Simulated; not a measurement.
## What AlP (model cell, started as CsCl type) distorts into

Which phase does AlP (model cell, started as CsCl type) fall into along its unstable mode, and how much energy does it gain?

Method: DFT PBE, scalar-relativistic, plane waves, PAW.

The structure was built from a prototype and need not be the compound's stable phase.

## Step 1: Set-up

Symmetry: Pm-3m, No. 221, cubic system. Conventional cell: a = 3.121 Å, b = 3.121 Å, c = 3.121 Å, α = 90.00°, β = 90.00°, γ = 90.00°. Nearest to Al lie 8 P at 2.70 Å. P has 8 Al at 2.70 Å nearest. Farther neighbours are not listed.

Structure file:

```cif
data_structure
_symmetry_space_group_name_H-M 'P 1'
_symmetry_Int_Tables_number 1
_cell_length_a 3.1210
_cell_length_b 3.1210
_cell_length_c 3.1210
_cell_angle_alpha 90.000
_cell_angle_beta 90.000
_cell_angle_gamma 90.000
_cell_volume 30.40
loop_
_atom_site_label
_atom_site_type_symbol
_atom_site_fract_x
_atom_site_fract_y
_atom_site_fract_z
_atom_site_occupancy
Al1 Al 0.00000 0.00000 0.00000 1
P2 P 0.50000 0.50000 0.50000 1
```

## Step 2: Response at finite wavevector

The cell comes from relaxations at this level that are not shown. Stability and thermal properties need the whole zone. Linear response on a 4×4×4 q mesh gives force constants as far as a supercell of that size would.

Contents of input.yaml:

```yaml
crystal:
  lattice:
    - [3.1209647278, 0.0, 0.0]
    - [0.0, 3.1209647278, 0.0]
    - [0.0, 0.0, 3.1209647278]
  atoms:
    - { symbol: Al, position: [0.0, 0.0, 0.0] }
    - { symbol: P, position: [0.5, 0.5, 0.5] }
kpoints:
  mp_grid: { grid: [12, 12, 12] }
hamiltonian:
  xc: pbe
scf:
  occupations: { method: methfessel_paxton, width: 0.15 }
output:
  eigenvalues: true
phonons:
  method: dfpt
  qmesh: [4, 4, 4]
  temperatures: { t_max: 1000, t_step: 50 }
  qpath:
    path:
      - [[0.0, 0.0, 0.0], [0.0, 0.5, 0.0], [0.5, 0.5, 0.0], [0.0, 0.0, 0.0], [0.5, 0.5, 0.5], [0.0, 0.5, 0.0]]
      - [[0.5, 0.5, 0.5], [0.5, 0.5, 0.0]]
    npoints: 10
```

Started as:

```
> dft run input.yaml --threads 4 --pin off --max-ram 7168MiB --backend cpu --events-out ev --progress --plain --runs-dir out
```

Numbers of over 12 decimals in the logs are rounded to 6 here.

Log:

```text
Engine: dft, aarch64-unknown-linux-gnu
Pseudopotentials: kind: paw
Pseudopotential: Al, paw, valence charge 3, recommended cutoff 420 eV (normal), Al.paw
Pseudopotential: P, paw, valence charge 5, recommended cutoff 420 eV (normal), P.paw
Functional definition: PBE
  parameter kappa = 0.804
  parameter beta = 0.066725
  exchange = pbe_x(kappa = kappa, mu = beta*pi^2/3)
  correlation = pbe_c(beta = beta)
Crystal: 2 atoms, lattice volume = 30.400 Å³
Basis set: ecut = 420 eV, 619 PW (Γ), exchange–correlation on 48×48×48 points (8 copies of the dense FFT grid, shifted against one another)
Bands: 8, of which v1, the nominal top of the filled ones, is band 4 counted from 1 (3 counted from 0)
Symmetry: 48 space group operations
k-points: 84 of 1728
Non-local potential: Al, projectors of the file, l = 0: 2, l = 1: 2, l = 2: 1
Non-local potential: P, projectors of the file, l = 0: 2, l = 1: 2, l = 2: 2
PAW form: soft (Blöchl's): semilocal exchange-correlation on the pseudo side does not see the compensation charge
PAW one-centre angular grid: Al, 110 points (default); XC on 64 Gauss nodes
PAW one-centre angular grid: P, 110 points (default); XC on 64 Gauss nodes
Initial density: superposition of atomic densities (neutral atoms: chi_scale 0, normalization atom), corrected by the library's trained network
Initial wavefunctions: pseudopotential atomic-orbital guess
Functional: x = pbe(κ = 0.804, μ = 0.219515), c = pbe(β = 0.066725)
SCF iter   1: F=—  HF=-1292.949522 eV  |F-HF|=—  |Δ(HF+E_count)|=         —  Δρ=2.95e-3  dr2=4.98e-3  ethr=1.77e-3  ⟨swp⟩=5.2  Hψ=5371  notcnv=0
preconditioner: auto → none  [metal: Δε(μ)=0.016 eV  Ē_g=10.137 eV  σ=0.150 eV  W_gap=0.09  n_scr=6 (ndim 8)  ℏωp=19.0 eV  f_vac=0.000  D(μ)=1.26/eV (n_scr^D=6)  sad-step TF]
SCF iter   2: F=—  HF=-1292.948152 eV  |F-HF|=—  |Δ(HF+E_count)|=   1.37e-3  S|Δr|=    0.00e0  Δρ=1.48e-3  dr2=1.26e-3  ethr=6.23e-5  ⟨swp⟩=1.1  Hψ=1357  notcnv=0
SCF iter   3: F=—  HF=-1292.947802 eV  |F-HF|=—  |Δ(HF+E_count)|=   3.50e-4  S|Δr|=    0.00e0  Δρ=1.83e-4  dr2=1.03e-5  ethr=1.57e-5  ⟨swp⟩=2.2  Hψ=959  notcnv=0
SCF iter   4: F=—  HF=-1292.947796 eV  |F-HF|=—  |Δ(HF+E_count)|=   5.76e-6  S|Δr|=    0.00e0  Δρ=4.01e-5  dr2=8.98e-7  ethr=1.29e-7  ⟨swp⟩=2.0  Hψ=990  notcnv=0
SCF iter   5: F=—  HF=-1292.947797 eV  |F-HF|=—  |Δ(HF+E_count)|=   7.57e-7  S|Δr|=    0.00e0  Δρ=4.67e-6  dr2=9.67e-9  ethr=1.12e-8  ⟨swp⟩=2.2  Hψ=973  notcnv=0
SCF iter   6: F=—  HF=-1292.947797 eV  |F-HF|=—  |Δ(HF+E_count)|=   1.46e-9  S|Δr|=    0.00e0  Δρ=7.14e-7  dr2=2.54e-10  ethr=1.21e-10  ⟨swp⟩=2.1  Hψ=963  notcnv=0
SCF iter   7: F=-1292.947797 eV  HF=-1292.947797 eV  |F-HF|=1.36e-12  |Δ(HF+E_count)|=  6.03e-11  S|Δr|=    0.00e0  Δρ=5.15e-8  dr2=1.53e-12  ethr=1.00e-12  ⟨swp⟩=7.0  Hψ=3658  notcnv=0
SCF 1 converged in 7 iterations: F = -1292.947797 eV  dr2 = 1.53e-12
  greatest PAW one-centre occupation: 0.820 electrons in one spin orbital (limit 2), on the P atom at site 1 (counted from 0), in its partial waves of l = 0
Initial density: read from a saved state, or passed on in memory by an earlier SCF of this step, an earlier step, the calling program or the single point that the run made first
iter 1 solved again at ethr=1.13e-7 eV; its pass at ethr=3.10e-3 eV (dr2=9.03e-6 eV) is discarded
SCF iter   1: F=—  HF=-1292.947797 eV  |F-HF|=—  |Δ(HF+E_count)|=         —  Δρ=1.04e-7  dr2=3.01e-12  ethr=1.13e-7  ⟨swp⟩=3.2  Hψ=7400  notcnv=0
eigensolver tolerance schedule: the retry pair's looser diagonalisation over-reported the residual by 3001074.71 of it (diagonalisation noise at an unbounded share of the residual, at the tolerance the schedule requests for it); recorded, not acted on — ethr = c·dr2/N_el stays at c = 1.0e-1
preconditioner: auto → none  [metal: Δε(μ)=0.056 eV  Ē_g=10.153 eV  σ=0.150 eV  W_gap=0.31  n_scr=6 (ndim 8)  ℏωp=19.0 eV  f_vac=0.000  D(μ)=1.30/eV (n_scr^D=6)]
SCF iter   2: F=—  HF=-1292.947797 eV  |F-HF|=—  |Δ(HF+E_count)|=   7.19e-7  S|Δr|=    0.00e0  Δρ=7.89e-8  dr2=2.60e-12  ethr=1.00e-12  ⟨swp⟩=6.2  Hψ=3352  notcnv=0
SCF iter   3: F=-1292.947797 eV  HF=-1292.947797 eV  |F-HF|=4.55e-13  |Δ(HF+E_count)|=  9.09e-13  S|Δr|=    0.00e0  Δρ=5.16e-8  dr2=9.22e-13  ethr=1.00e-12  ⟨swp⟩=1.0  Hψ=1695  notcnv=0
SCF 2 converged in 3 iterations: F = -1292.947797 eV  dr2 = 9.22e-13
phonons: the bands overlap, so this run is a metal and interpolates without the dipole-dipole term. If the crystal is really an insulator or semiconductor, its LO-TO splitting is missing
NSCF: frozen V_eff on 84 k-points
NSCF: frozen V_eff on 196 k-points
DFPT response loops at q = (0, 0, 0) (fractional): preconditioner auto → Kerker (q_TF=auto, 2.184 Å⁻¹) (partly filled bands, converged f_vac=0.000); β = 1.00, the filter's whole step (`scf.mixing.beta` (0.50) is not read by the response loops under this deck's `scf.mixing.preconditioner`; to damp them name `kerker` or `kerker_dos`, under which they read `scf.mixing.beta`, and type it under 1.00, their step now; both keys bind the ground state too); Broyden in place of MSR1
NSCF: frozen V_eff on 1176 k-points
DFPT response loops at q = (0, 0, 0.25) (fractional): mixed as the last ones told, above
NSCF: frozen V_eff on 686 k-points
DFPT response loops at q = (0, 0, -0.5) (fractional): mixed as the last ones told, above
NSCF: frozen V_eff on 2016 k-points
DFPT response loops at q = (0, 0.25, 0.25) (fractional): mixed as the last ones told, above
NSCF: frozen V_eff on 1176 k-points
DFPT response loops at q = (0, 0.25, -0.5) (fractional): mixed as the last ones told, above
NSCF: frozen V_eff on 686 k-points
DFPT response loops at q = (0, -0.5, -0.5) (fractional): mixed as the last ones told, above
NSCF: frozen V_eff on 1872 k-points
DFPT response loops at q = (0.25, 0.25, 0.25) (fractional): mixed as the last ones told, above
NSCF: frozen V_eff on 2016 k-points
DFPT response loops at q = (0.25, 0.25, -0.5) (fractional): mixed as the last ones told, above
NSCF: frozen V_eff on 1176 k-points
DFPT response loops at q = (0.25, -0.5, -0.5) (fractional): mixed as the last ones told, above
NSCF: frozen V_eff on 392 k-points
DFPT response loops at q = (-0.5, -0.5, -0.5) (fractional): mixed as the last ones told, above
SCF converged after 7 iterations
Stability not checked: this state was not tested for a lower state beside it, because cold or Methfessel-Paxton smearing, or corrected tetrahedra, fill the levels in a way that the test cannot read (fill_not_monotonic; see scf.lower_state_search)
Free energy (F): -1292.947797 eV
Harris-Foulkes:  -1292.947797 eV  (|F-HF|=1.36e-12)
Internal energy: -1292.946774 eV  (E = F + TS)
E sigma→0 (E₀):  -1292.947541 eV
Entropy (-TS):   -0.001023 eV (-0.511 meV/atom)
Fermi energy:    9.535147 eV
--- Per-component energies (eV) ---
  E_band       = 31.835490
  E_kinetic    = 93.640889
  E_local      = -24.239133  (includes V_loc(G=0)·N_el)
  E_nonlocal   = 43.697573
  E_hartree    = 10.082048
  E_xc         = -101.692439
  E_vxc        = -90.472730  (∫ρ·V_xc dr)
  E_paw        = -1036.391165  (= ΣΔE_a)
  E_vpaw       = -10.955212  (= ΣTr[D̂ρ^β])
  E_aug_tail   = 0.000001  (compensation charges beyond the density's cutoff)
  E_ewald      = -278.044548
  E_smearing   = -0.001023  (= −TS)
  E_closure    = 0.000000  (closes the sum)
  Σ components = -1292.947797   (vs F -1292.947797, Δ=0.00e0)
--- Band table (eV; the first three rows and the last of 84) ---
  k-point 0: bands = ["-4.6369", "8.7163", "8.7163", "8.7163", "10.5087", "12.3981", "12.3981", "21.3335"]
  k-point 1: bands = ["-4.5425", "7.5373", "8.7925", "8.7925", "10.9712", "12.5020", "13.3498", "20.2089"]
  k-point 2: bands = ["-4.2624", "5.7350", "9.0161", "9.0161", "11.4025", "12.8135", "15.3613", "18.6921"]
  k-point 83: bands = ["1.7856", "5.7034", "5.7034", "5.7034", "8.5530", "8.5530", "8.5530", "10.6227"]
--- Phonons (Γ-DFPT): 2 representative perturbations + reference (Σ response iterations 6) ---
  ASR residual: 1.880e-5 → 0.000e0 eV/Å²; symmetrization residual: 6.843e-7 eV/Å²
  ASR residual per site (eV/Å²): 1.76e-6 1.88e-5
  Γ frequencies (cm⁻¹): 0.00 0.00 0.00 151.81 151.81 151.81
--- Phonons (arbitrary-q DFPT): 10 irreducible q on the 4×4×4 mesh ---
  q = [0.0000, 0.0000, 0.0000] (star 1, of the zone-centre solve; hermiticity 1.12e-6, symmetrization 2.56e-14): -0.00 0.00 0.00 151.81 151.81 151.81
  q = [0.0000, 0.0000, 0.2500] (star 6, 4 solved perturbations in 1848 linear systems a pass and spin channel, the states on 588 of 1728 k-point pairs; hermiticity 4.11e-7, symmetrization 4.44e-14): -48.50 -48.50 110.77 127.61 127.61 164.88
  q = [0.0000, 0.0000, -0.5000] (star 3, 4 solved perturbations in 1078 linear systems a pass and spin channel, the states on 343 of 1728 k-point pairs; hermiticity 3.79e-14, symmetrization 2.06e-14): -136.25 -136.25 124.20 124.20 176.35 206.81
  q = [0.0000, 0.2500, 0.2500] (star 12, 4 solved perturbations in 3108 linear systems a pass and spin channel, the states on 1008 of 1728 k-point pairs; hermiticity 2.02e-7, symmetrization 5.64e-15): -73.08 48.66 85.17 109.81 178.25 188.79
  q = [0.0000, 0.2500, -0.5000] (star 12, 6 solved perturbations on 588 of 1728 k-point pairs; hermiticity 2.69e-8, symmetrization 2.59e-15): -230.52 -104.91 91.90 117.59 186.25 201.15
  q = [0.0000, -0.5000, -0.5000] (star 3, 4 solved perturbations in 1078 linear systems a pass and spin channel, the states on 343 of 1728 k-point pairs; hermiticity 1.51e-8, symmetrization 1.15e-14): -267.64 65.56 120.06 120.06 220.69 220.69
  q = [0.2500, 0.2500, 0.2500] (star 8, 2 solved perturbations on 936 of 1728 k-point pairs; hermiticity 1.29e-7, symmetrization 1.23e-14): -220.78 -75.53 -75.53 154.61 154.61 165.44
  q = [0.2500, 0.2500, -0.5000] (star 12, 4 solved perturbations in 3108 linear systems a pass and spin channel, the states on 1008 of 1728 k-point pairs; hermiticity 7.50e-8, symmetrization 1.70e-14): -130.38 -52.55 108.95 170.43 184.94 215.21
  q = [0.2500, -0.5000, -0.5000] (star 6, 4 solved perturbations in 1848 linear systems a pass and spin channel, the states on 588 of 1728 k-point pairs; hermiticity 4.90e-8, symmetrization 2.44e-14): -158.83 96.23 96.23 148.97 189.46 189.46
  q = [-0.5000, -0.5000, -0.5000] (star 1, 2 solved perturbations on 196 of 1728 k-point pairs; hermiticity 6.02e-14, symmetrization 1.12e-14): 222.11 222.11 222.11 226.60 226.60 226.60
  sum rule: each row above includes the acoustic sum rule's correction from the zone centre's row sums; it moved no ω² by more than (0.41 cm⁻¹)²
  mesh force constants: q→R imaginary residual 2.68e-18; ASR residual 1.880e-5 → 0.000e0 eV/Å²; symmetrization residual 1.776e-15 eV/Å²
  interpolated dispersion: 62 rows × 6 modes
  density of states and harmonic sums: on the 20×20×20 q-mesh, interpolated from the force constants of a 4×4×4 supercell (no non-analytic term)
  largest difference from the sums on the solved wave vectors: F 6.78e-2 eV, S 9.27e-5 and C_V 2.49e-5 eV/K
  zero-point energy: 0.039477 eV/cell   skipped modes (ω ≤ 0): 401, of them read as no rigid motion or as one in doubt: 398 (1.492e0 modes/cell left out, lowest -267.64 cm⁻¹)   left out of the sums: 2.49e-1 of the cell's modes: C_V's classical limit lies that fraction below 3 k_B per atom; for a crystal, a wire or a layer, F and S can be off by more, and a phonons.interpolated_qmesh denser along its periods is the remedy for the sampling
```

The job ended after 71 s (4 threads of Arm Neoverse V2, shared host; peak memory 0.89 GiB; 4.5 min of CPU time).

The column dr2 measures how far the density is from self-consistency, as an energy; F and HF (Harris–Foulkes) agree once it is small.

Numbers from this step:

* volume per atom: 15.20 Å³
* gap on the k-mesh: 0 eV
* sum-rule residual before enforcement: 1.88e-5 eV/Å²
* lowest frequency on the path: -267.6 cm⁻¹
* point group: m-3m
* highest frequency on the path or at a solved wavevector: 226.6 cm⁻¹
* highest optical mode at the zone centre (no LO-TO term): 151.8 cm⁻¹
* lowest optical zone-centre mode: 151.8 cm⁻¹
* lowest mode on the q mesh (acoustic modes at Γ apart): -267.6 cm⁻¹

Frequencies (cm⁻¹) solved at each irreducible wavevector; negative means imaginary. Frequencies by wavevector, by row:

```tsv
q in reciprocal lattice units	star	mode 1	mode 2	mode 3	mode 4	mode 5	mode 6
0 0 0	1	0	0	0	151.8	151.8	151.8
0 0 0.25	6	-48.5	-48.5	110.8	127.6	127.6	164.9
0 0 -0.5	3	-136.2	-136.2	124.2	124.2	176.3	206.8
0 0.25 0.25	12	-73.1	48.7	85.2	109.8	178.2	188.8
0 0.25 -0.5	12	-230.5	-104.9	91.9	117.6	186.2	201.2
0 -0.5 -0.5	3	-267.6	65.6	120.1	120.1	220.7	220.7
0.25 0.25 0.25	8	-220.8	-75.5	-75.5	154.6	154.6	165.4
0.25 0.25 -0.5	12	-130.4	-52.5	109	170.4	184.9	215.2
0.25 -0.5 -0.5	6	-158.8	96.2	96.2	149	189.5	189.5
-0.5 -0.5 -0.5	1	222.1	222.1	222.1	226.6	226.6	226.6
```

Interpolated from a 4×4×4 q mesh. Phonon branches along the path, in cm⁻¹:

```tsv
point	branch 1	branch 2	branch 3	branch 4	branch 5	branch 6
Γ	0	0	0	152	152	152
halfway	-48	-48	111	128	128	165
X	-136	-136	124	124	176	207
halfway	-230	-105	92	118	186	201
M	-268	66	120	120	221	221
halfway	-73	49	85	110	178	189
Γ	0	0	0	152	152	152
halfway	-221	-76	-76	155	155	165
R	222	222	222	227	227	227
halfway	-130	-53	109	170	185	215
X	-136	-136	124	124	176	207
jump to R	222	222	222	227	227	227
halfway	-159	96	96	149	190	190
M	-268	66	120	120	221	221
```

The phonon branches as a text plot (rows in cm⁻¹):

```
    216 |       **   *****                   ***** ****  **    **
    196 |     **  ****    ****             ***   **  * **  ****
    175 |   ** *****         ***        ****     **** ****  *
    155 |***  *               * *********   *    *   *     * *
    134 |  ********           ***  *****          *   **** **
    113 |   *    *********   *              *     ***  **      **
     93 |          ** *  *****             *         **      ***
     72 |  *         *****    ***    **           **            *
     52 | *          *    *  *  *  **
     31 | **               **  * *     *
     10 |*                       * *
    -10 |                       ***
    -31 |                                **
    -51 |   *                                       *
    -72 |    *      *        *          *                   *
    -93 |     *                                    *
   -113 |                            **    *         *
   -134 |      *****                                * * **
   -154 |                  **                        * **    *
   -175 |                                             *
   -196 |         *                    * **
   -216 |          *      *             *
   -237 |           *                                         *
   -257 |            *****                                     **
         Γ      X      M          Γ            R        X|R     M
```

Symmetry leaves 10 wavevectors to solve. The lowest mode among them, the acoustic zeros apart, lies at q = (0, -0.5, -0.5) and is imaginary, 267.6i cm⁻¹, so the energy falls along it.

## Step 3: The mode frozen in, largest atomic shift 0 Å

The mode followed lies at q = (0, 0.25, -0.5) with frequency 230.5i cm⁻¹, one of the unstable modes though not the softest. At small amplitude the distorted cell has space group no. 67 by a symmetry search on the positions. The undistorted cell that holds it gives the zero of energy on the same k mesh.

System of this step: AlP (model cell, started as CsCl type). It takes space group Pm-3m (No. 221, cubic). The conventional cell has a = 3.121 Å, b = 3.121 Å, c = 3.121 Å, α = 90.00°, β = 90.00°, γ = 90.00°. Nearest to Al lie 8 P at 2.70 Å. Nearest to P lie 8 Al at 2.70 Å. Farther neighbours are not listed.

Contents of input.yaml:

```yaml
crystal:
  lattice:
    - [-3.1209647278, 0.0, 0.0]
    - [0.0, 0.0, -6.2419294556]
    - [0.0, -6.2419294556, -3.1209647278]
  atoms:
    - { symbol: Al, position: [0.0, 0.75, 0.5] }
    - { symbol: Al, position: [0.0, 0.25, 0.5] }
    - { symbol: Al, position: [0.0, 0.5, 0.0] }
    - { symbol: Al, position: [0.0, 0.0, 0.0] }
    - { symbol: P, position: [0.5, 0.625, 0.25] }
    - { symbol: P, position: [0.5, 0.125, 0.25] }
    - { symbol: P, position: [0.5, 0.375, 0.75] }
    - { symbol: P, position: [0.5, 0.875, 0.75] }
kpoints:
  mp_grid: { grid: [10, 6, 6] }
hamiltonian:
  xc: pbe
scf:
  occupations: { method: methfessel_paxton, width: 0.15 }
output:
  forces: true
  stress: true
  eigenvalues: true
```

Log:

```text
[...]
Crystal: 8 atoms, lattice volume = 121.598 Å³
Basis set: ecut = 420 eV, 2381 PW (Γ), exchange–correlation on 48×90×96 points (8 copies of the dense FFT grid, shifted against one another)
Bands: 24, of which v1, the nominal top of the filled ones, is band 16 counted from 1 (15 counted from 0)
Symmetry: 32 space group operations
[...]
k-points: 78 of 360
[...]
k-point 0: bands = [... 12 lower, 9.2715, 9.2715, 10.3884, 10.3914, 10.5072, 10.9898, 10.9898, 12.3963, ... 4 higher]
  k-point 1: bands = [... 12 lower, 8.7884, 10.2051, 10.2080, 10.6706, 10.9693, 11.0813, 11.3696, 12.5006, ... 4 higher]
  k-point 2: bands = [... 12 lower, 9.5089, 9.7955, 9.7981, 10.4637, 11.4007, 11.7070, 12.5069, 12.8120, ... 4 higher]
  k-point 77: bands = [... 12 lower, 6.8307, 7.3778, 7.9013, 8.3265, 9.2637, 9.2978, 9.8346, 10.4304, ... 4 higher]
[key lines of the parts left out:]
SCF converged after 6 iterations
Free energy (F): -5171.836557 eV
Fermi energy:    9.497308 eV
P = ⅓ Tr σ = -0.1071 GPa (-1.071 kbar)
```

Run time: 3.1 s. Hardware: 4 threads; peak memory 0.5 GiB; 12 s of CPU time.

This step gave:

```yaml
pressure: -0.1071 GPa
energy_from_the_undistorted_cell: 0 meV/atom
```

The run ends at a pressure of -0.11 GPa.

## Step 4: The mode frozen in, largest atomic shift 0.45 Å

The atoms are moved along the unstable eigenvector, the largest shift by 0.45 Å, with the cell fixed.

input.yaml, the sections that differ from step 3:

```yaml
crystal:
  lattice:
    - [-3.1209647278, 0.0, 0.0]
    - [0.0, 0.0, -6.2419294556]
    - [0.0, -6.2419294556, -3.1209647278]
  atoms:
    - { symbol: Al, position: [0.0, 0.75, 0.5] }
    - { symbol: Al, position: [0.0, 0.25, 0.5] }
    - { symbol: Al, position: [0.0, 0.5, 0.0] }
    - { symbol: Al, position: [0.0, 0.0, 0.0] }
    - { symbol: P, position: [0.3558138142, 0.625, 0.25] }
    - { symbol: P, position: [0.6441861858, 0.125, 0.25] }
    - { symbol: P, position: [0.6441861858, 0.375, 0.75] }
    - { symbol: P, position: [0.3558138142, 0.875, 0.75] }
# kpoints, hamiltonian, scf, output: as in step 3
```

Log:

```text
[...]
Crystal: 8 atoms, lattice volume = 121.598 Å³
Basis set: ecut = 420 eV, 2381 PW (Γ), exchange–correlation on 48×90×96 points (8 copies of the dense FFT grid, shifted against one another)
Bands: 24, of which v1, the nominal top of the filled ones, is band 16 counted from 1 (15 counted from 0)
Symmetry: 8 space group operations
[...]
k-points: 78 of 360
[...]
k-point 0: bands = [... 12 lower, 9.2019, 9.3968, 9.6082, 9.7884, 10.7279, 10.8436, 10.9210, 12.2715, ... 4 higher]
  k-point 1: bands = [... 12 lower, 9.4668, 9.4704, 9.8472, 10.6002, 10.7774, 10.9632, 11.3758, 13.0383, ... 4 higher]
  k-point 2: bands = [... 12 lower, 9.1501, 9.6519, 9.9992, 10.3139, 10.6649, 11.7831, 12.8627, 12.8931, ... 4 higher]
  k-point 77: bands = [... 12 lower, 7.2111, 7.5869, 7.6950, 8.2411, 8.7258, 9.5646, 9.6711, 9.7983, ... 4 higher]
[key lines of the parts left out:]
SCF converged after 6 iterations
Free energy (F): -5172.685364 eV
Fermi energy:    9.476910 eV
P = ⅓ Tr σ = 5.3348 GPa (53.348 kbar)
```

Wall time 3.1 s (4 threads); peak memory 0.51 GiB; 12 s of CPU time.

This step gave:

```yaml
pressure: 5.335 GPa
energy_from_the_undistorted_cell: -106.2 meV/atom
```

The energy, extrapolated to zero smearing, is -106.23 meV/atom against the undistorted cell.

The run ends at a pressure of 5.33 GPa, with forces up to 0.47 eV/Å.

(Continued in part 2 of 3.)

[Logs are printed without paths, hosts, clocks, repeated set-up lines and the standing remarks that a program may print on its own settings, such as how far it seeks lower states.]

[Hosts, paths, dates, database ids (printed as entryN), source tags and the programs' standing remarks are cut or masked in the printed files.]
